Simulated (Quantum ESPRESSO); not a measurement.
# Band extrema and thermoelectric coefficients of KScS2 (invented, CuAu-ordered zincblende type), part 5 of 7

Aim: where do the bands of KScS2 (invented, CuAu-ordered zincblende type) have their extrema, how heavy are electrons and holes, and what Seebeck coefficient follows?

Quantum ESPRESSO 7.5; DFT PBE, scalar-relativistic, plane waves, GBRV ultrasoft pseudopotentials.

So far, gap on the ground-state mesh (eV): step 2 (a first look on a coarse mesh) 1.75; step 3 (relaxing the structure) 2.63. The relaxed cell has a = 4.134, c = 7.229 Å (conventional setting).

### Step 6. Bands along a path

Eigenvalues along a path through the zone show the dispersion between the points of the mesh.

A path through the symmetry points, for the eye.

The input, bands.in:

```
 &control
  verbosity = 'high'
    calculation='bands',
    prefix='x',
    outdir='./tmp',
    pseudo_dir='./pseudo',
 /
 &system
  nbnd = 26
    ibrav=0,
    nat=4,
    ntyp=3,
    ecutwfc=40.0,
    ecutrho=240.0,
    occupations='fixed',
 /
 &electrons
  diago_full_acc = .true.
  diago_thr_init = 1.0d-9
    conv_thr=1.0d-12,
    mixing_beta=0.7,
    electron_maxstep=100,
 /
ATOMIC_SPECIES
 K      39.0983  K.upf
 Sc     44.9559  Sc.upf
 S      32.0600  S.upf
CELL_PARAMETERS angstrom
     4.133675339    0.000000000    0.000000000
     0.000000000    4.133675339    0.000000000
     0.000000000    0.000000000    7.229080863
ATOMIC_POSITIONS crystal
 K      0.000000000   0.000000000   0.000000000
 Sc     0.500000000   0.500000000   0.500000000
 S      0.000000000   0.500000000   0.313991545
 S      0.500000000   0.000000000   0.686008455
K_POINTS crystal
 75
   0.000000000  0.000000000  0.000000000 1
   0.000000000  0.062500000  0.000000000 1
   0.000000000  0.125000000  0.000000000 1
   0.000000000  0.187500000  0.000000000 1
   0.000000000  0.250000000  0.000000000 1
   0.000000000  0.312500000  0.000000000 1
   0.000000000  0.375000000  0.000000000 1
   0.000000000  0.437500000  0.000000000 1
      [... 67 more points cut here ...]
```

Run with:

```console
$ OMP_NUM_THREADS=1 mpirun -n 4 pw.x -nk 4 -in bands.in > bands.out
```

Log:

```text
[banner, memory and clock lines left out]
Program PWSCF v.7.5

     Atomic positions and unit cell read from directory:
     ./tmp/x.save/

     Message from routine setup:
     using ibrav=0 with symmetry is DISCOURAGED, use correct ibrav instead

     G-vector sticks info

     bravais-lattice index     =            0
     lattice parameter (alat)  =       7.8115  a.u.
     unit-cell volume          =     833.5898 (a.u.)^3
     number of atoms/cell      =            4
     number of atomic types    =            3
     number of electrons       =        32.00
     number of Kohn-Sham states=           26
     kinetic-energy cutoff     =      40.0000  Ry
     charge density cutoff     =     240.0000  Ry
     Exchange-correlation=  SLA  PW   PBX  PBC
                           (   1   4   3   4   0   0   0)

     celldm(1)=   7.811514  celldm(2)=   0.000000  celldm(3)=   0.000000
     celldm(4)=   0.000000  celldm(5)=   0.000000  celldm(6)=   0.000000

     crystal axes: (cart. coord. in units of alat)
               a(1) = (   1.000000   0.000000   0.000000 )
               a(2) = (   0.000000   1.000000   0.000000 )
               a(3) = (   0.000000   0.000000   1.748826 )

     reciprocal axes: (cart. coord. in units 2 pi/alat)
               b(1) = (  1.000000  0.000000  0.000000 )
               b(2) = (  0.000000  1.000000  0.000000 )
               b(3) = (  0.000000  0.000000  0.571812 )

     PseudoPot. # 1 for K  read from file:
     ./pseudo/K.upf
     Pseudo is Ultrasoft + core correction, Zval =  9.0
     Using radial grid of  841 points,  6 beta functions with:
                l(1) =   0
                l(2) =   0
                l(3) =   1
                l(4) =   1
                l(5) =   2
                l(6) =   2
     Q(r) pseudized with  6 coefficients,  rinner =    1.500   1.500   1.500
                                                       1.500   1.500

     PseudoPot. # 2 for Sc read from file:
     ./pseudo/Sc.upf
     Pseudo is Ultrasoft + core correction, Zval = 11.0
     Using radial grid of  849 points,  6 beta functions with:
                l(1) =   0
                l(2) =   0
                l(3) =   1
                l(4) =   1
                l(5) =   2
                l(6) =   2
     Q(r) pseudized with  6 coefficients,  rinner =    1.200   1.200   1.200
                                                       1.200   1.200

     PseudoPot. # 3 for S  read from file:
     ./pseudo/S.upf
     Pseudo is Ultrasoft + core correction, Zval =  6.0
     Using radial grid of  907 points,  6 beta functions with:
                l(1) =   0
                l(2) =   0
                l(3) =   1
                l(4) =   1
                l(5) =   2
                l(6) =   2
     Q(r) pseudized with  8 coefficients,  rinner =    1.300   1.300   1.300
                                                       1.300   1.300

     atomic species   valence    mass     pseudopotential
     K                 9.00    39.09830     K ( 1.00)
     Sc               11.00    44.95590     Sc( 1.00)
     S                 6.00    32.06000     S ( 1.00)

      8 Sym. Ops. (no inversion) found

   Cartesian axes

     site n.     atom                  positions (alat units)
         1        K      tau(   1) = (   0.0000000   0.0000000   0.0000000  )
         2        Sc     tau(   2) = (   0.5000000   0.5000000   0.8744132  )
         3        S      tau(   3) = (   0.0000000   0.5000000   0.5491167  )
         4        S      tau(   4) = (   0.5000000   0.0000000   1.1997097  )

   Crystallographic axes

     site n.     atom                  positions (cryst. coord.)
         1        K      tau(   1) = (  0.0000000  0.0000000  0.0000000  )
         2        Sc     tau(   2) = (  0.5000000  0.5000000  0.5000000  )
         3        S      tau(   3) = (  0.0000000  0.5000000  0.3139915  )
         4        S      tau(   4) = (  0.5000000  0.0000000  0.6860085  )

     number of k points=    75
                       cart. coord. in units 2pi/alat
        k(    1) = (   0.0000000   0.0000000   0.0000000), wk =   0.0266667
        k(    2) = (   0.0000000   0.0625000   0.0000000), wk =   0.0266667
        k(    3) = (   0.0000000   0.1250000   0.0000000), wk =   0.0266667
        k(    4) = (   0.0000000   0.1875000   0.0000000), wk =   0.0266667
        k(    5) = (   0.0000000   0.2500000   0.0000000), wk =   0.0266667
        k(    6) = (   0.0000000   0.3125000   0.0000000), wk =   0.0266667
        [...]

                       cryst. coord.
        k(    1) = (   0.0000000   0.0000000   0.0000000), wk =   0.0266667
        k(    2) = (   0.0000000   0.0625000   0.0000000), wk =   0.0266667
        k(    3) = (   0.0000000   0.1250000   0.0000000), wk =   0.0266667
        k(    4) = (   0.0000000   0.1875000   0.0000000), wk =   0.0266667
        k(    5) = (   0.0000000   0.2500000   0.0000000), wk =   0.0266667
        k(    6) = (   0.0000000   0.3125000   0.0000000), wk =   0.0266667
        [...]

     Dense  grid:    52347 G-vectors     FFT dimensions: (  40,  40,  72)

     Smooth grid:    28527 G-vectors     FFT dimensions: (  32,  32,  60)

     Dynamical RAM for                 wfc:       1.41 MB

     Dynamical RAM for     wfc (w. buffer):       1.41 MB

     Dynamical RAM for           str. fact:       2.40 MB

     Dynamical RAM for           local pot:       0.00 MB

     Dynamical RAM for          nlocal pot:       3.91 MB

     Dynamical RAM for                qrad:       3.73 MB

     Dynamical RAM for          rho,v,vnew:       5.03 MB

     Dynamical RAM for           G-vectors:       3.21 MB

     Dynamical RAM for          h,s,v(r/c):       0.12 MB

     Dynamical RAM for          <psi|beta>:       0.03 MB

     Dynamical RAM for                 psi:       2.83 MB

     Dynamical RAM for                hpsi:       2.83 MB

     Dynamical RAM for                spsi:       2.83 MB

     Dynamical RAM for      wfcinit/wfcrot:       2.84 MB

     Dynamical RAM for           addusdens:      38.14 MB

     Check: negative core charge=   -0.000002

     The potential is recalculated from file :
     ./tmp/x.save/charge-density

     Starting wfcs are   29 randomized atomic wfcs

     Band Structure Calculation
     Davidson diagonalization with overlap

     Computing kpt #:     1  of    19 on this pool

     Computing kpt #:     2  of    19 on this pool
     c_bands:  1 eigenvalues not converged

     Computing kpt #:     3  of    19 on this pool

     Computing kpt #:     4  of    19 on this pool

     Computing kpt #:     5  of    19 on this pool

     Computing kpt #:     6  of    19 on this pool
     c_bands:  1 eigenvalues not converged

     Computing kpt #:     7  of    19 on this pool

     Computing kpt #:     8  of    19 on this pool

     Computing kpt #:     9  of    19 on this pool

     Computing kpt #:    10  of    19 on this pool

     Computing kpt #:    11  of    19 on this pool

     Computing kpt #:    12  of    19 on this pool

     Computing kpt #:    13  of    19 on this pool

     Computing kpt #:    14  of    19 on this pool

     Computing kpt #:    15  of    19 on this pool

     Computing kpt #:    16  of    19 on this pool

     Computing kpt #:    17  of    19 on this pool

     Computing kpt #:    18  of    19 on this pool

     Computing kpt #:    19  of    19 on this pool

     ethr =  1.00E-09,  avg # of iterations = 77.0

     End of band structure calculation

          k = 0.0000 0.0000 0.0000 (  3579 PWs)   bands (ev):

   -45.6232 -26.0678 -24.3217 -24.2069 -24.2069  -9.6379  -9.5695  -9.5695
    -7.9347  -7.3150   0.8916   1.5410   1.5410   1.6503   2.8471   2.8471
     6.0820   6.2309   6.2364   6.7532   7.9773   7.9773   8.9111   9.0164
    11.2896  11.8182

          k = 0.0000 0.0625 0.0000 (  3565 PWs)   bands (ev):

   -45.6232 -26.0675 -24.3215 -24.2080 -24.2068  -9.6370  -9.5748  -9.5689
    -7.9227  -7.3155   0.9104   1.5044   1.5451   1.6610   2.7910   2.8436
     6.0895   6.2391   6.2864   6.7447   7.9443   7.9634   8.9796   9.0833
    11.3122  11.7344

          k = 0.0000 0.1250 0.0000 (  3551 PWs)   bands (ev):

   -45.6231 -26.0666 -24.3210 -24.2112 -24.2066  -9.6376  -9.5872  -9.5676
    -7.8883  -7.3175   0.9610   1.4154   1.5570   1.6815   2.6423   2.8335
     6.0738   6.2640   6.4369   6.7579   7.8596   7.9217   9.1165   9.2947
    11.3470  11.5680

          k = 0.0000 0.1875 0.0000 (  3544 PWs)   bands (ev):

   -45.6229 -26.0653 -24.3203 -24.2161 -24.2063  -9.6501  -9.5942  -9.5654
    -7.8350  -7.3223   1.0169   1.3166   1.5749   1.6993   2.4487   2.8184
     6.0198   6.3062   6.5924   6.9020   7.7309   7.8530   9.2883   9.5677
    11.2651  11.4101

     [... levels at further points cut ...]
          k = 0.5000 0.5000 0.2859 (  3536 PWs)   bands (ev):

   -45.6211 -26.0521 -24.3125 -24.2354 -24.2354  -9.7341  -9.7341  -9.4872
    -7.3353  -7.3353   0.7157   1.2394   1.4046   2.2080   2.2080   2.3936
     5.4805   5.4805   6.2693   6.2920   7.0770   8.9665   9.2748   9.2748
    11.5858  11.5858

     XML data file, pseudopotentials, collected wavefunctions
```

Elapsed: 28 s, on 4 MPI ranks of Arm Neoverse V2, shared host; peak memory 0.09 GiB; 1.9 min of CPU time.

Electronic bands along the path, in eV, zero at the Fermi or highest occupied level of the dense run; v1 is the highest filled band, c1 the lowest empty one:

| point | v4 | v3 | v2 | v1 | c1 | c2 | c3 | c4 |
| --- | --- | --- | --- | --- | --- | --- | --- | --- |
| Γ | -1.31 | -1.20 | 0.00 | 0.00 | 3.23 | 3.38 | 3.39 | 3.91 |
| halfway | -1.25 | -1.15 | -0.58 | -0.05 | 3.11 | 3.52 | 3.84 | 4.36 |
| X | -1.31 | -1.19 | -0.67 | -0.09 | 3.12 | 3.76 | 3.83 | 4.11 |
| halfway | -1.33 | -1.02 | -0.69 | -0.18 | 3.01 | 3.04 | 3.42 | 4.06 |
| M | -1.34 | -0.65 | -0.65 | -0.15 | 2.65 | 2.65 | 3.35 | 3.77 |
| halfway | -1.36 | -0.98 | -0.96 | -0.14 | 2.96 | 3.36 | 3.56 | 4.53 |
| Γ | -1.31 | -1.20 | 0.00 | 0.00 | 3.23 | 3.38 | 3.39 | 3.91 |
| halfway | -1.30 | -1.30 | -0.01 | -0.01 | 3.15 | 3.38 | 3.53 | 4.26 |
| Z | -1.30 | -1.30 | -0.02 | -0.02 | 3.11 | 3.38 | 3.67 | 4.76 |
| halfway | -1.37 | -1.25 | -0.42 | -0.06 | 3.10 | 3.54 | 4.13 | 4.25 |
| R | -1.30 | -1.20 | -0.41 | -0.10 | 3.16 | 3.81 | 3.82 | 4.22 |
| halfway | -1.38 | -1.01 | -0.66 | -0.29 | 3.03 | 3.08 | 3.37 | 4.19 |
| A | -1.44 | -0.64 | -0.64 | -0.45 | 2.63 | 2.63 | 3.42 | 3.44 |
| halfway | -1.34 | -1.15 | -0.72 | -0.23 | 3.00 | 3.42 | 3.63 | 4.48 |
| Z | -1.30 | -1.30 | -0.02 | -0.02 | 3.11 | 3.38 | 3.67 | 4.76 |
| jump to X | -1.31 | -1.19 | -0.67 | -0.09 | 3.12 | 3.76 | 3.83 | 4.11 |
| halfway | -1.31 | -1.20 | -0.53 | -0.10 | 3.14 | 3.79 | 3.83 | 4.16 |
| R | -1.30 | -1.20 | -0.41 | -0.10 | 3.16 | 3.81 | 3.82 | 4.22 |
| jump to M | -1.34 | -0.65 | -0.65 | -0.15 | 2.65 | 2.65 | 3.35 | 3.77 |
| halfway | -1.39 | -0.64 | -0.64 | -0.29 | 2.64 | 2.64 | 3.36 | 3.61 |
| A | -1.44 | -0.64 | -0.64 | -0.45 | 2.63 | 2.63 | 3.42 | 3.44 |

On this path the gap is indirect, 2.63 eV, with the valence top at Γ and the conduction bottom at A. The least direct gap is 2.79 eV.

(Continued in part 6 of 7.)

[Launcher and loader lines and one remark on files are left out of these logs.]

[Logs are printed without paths, hosts, clocks, repeated set-up lines and the standing remarks that a program may print on its own settings, such as how far it seeks lower states.]

[Hosts, paths, dates, database ids (printed as entryN), source tags and the programs' standing remarks are cut or masked in the printed files.]
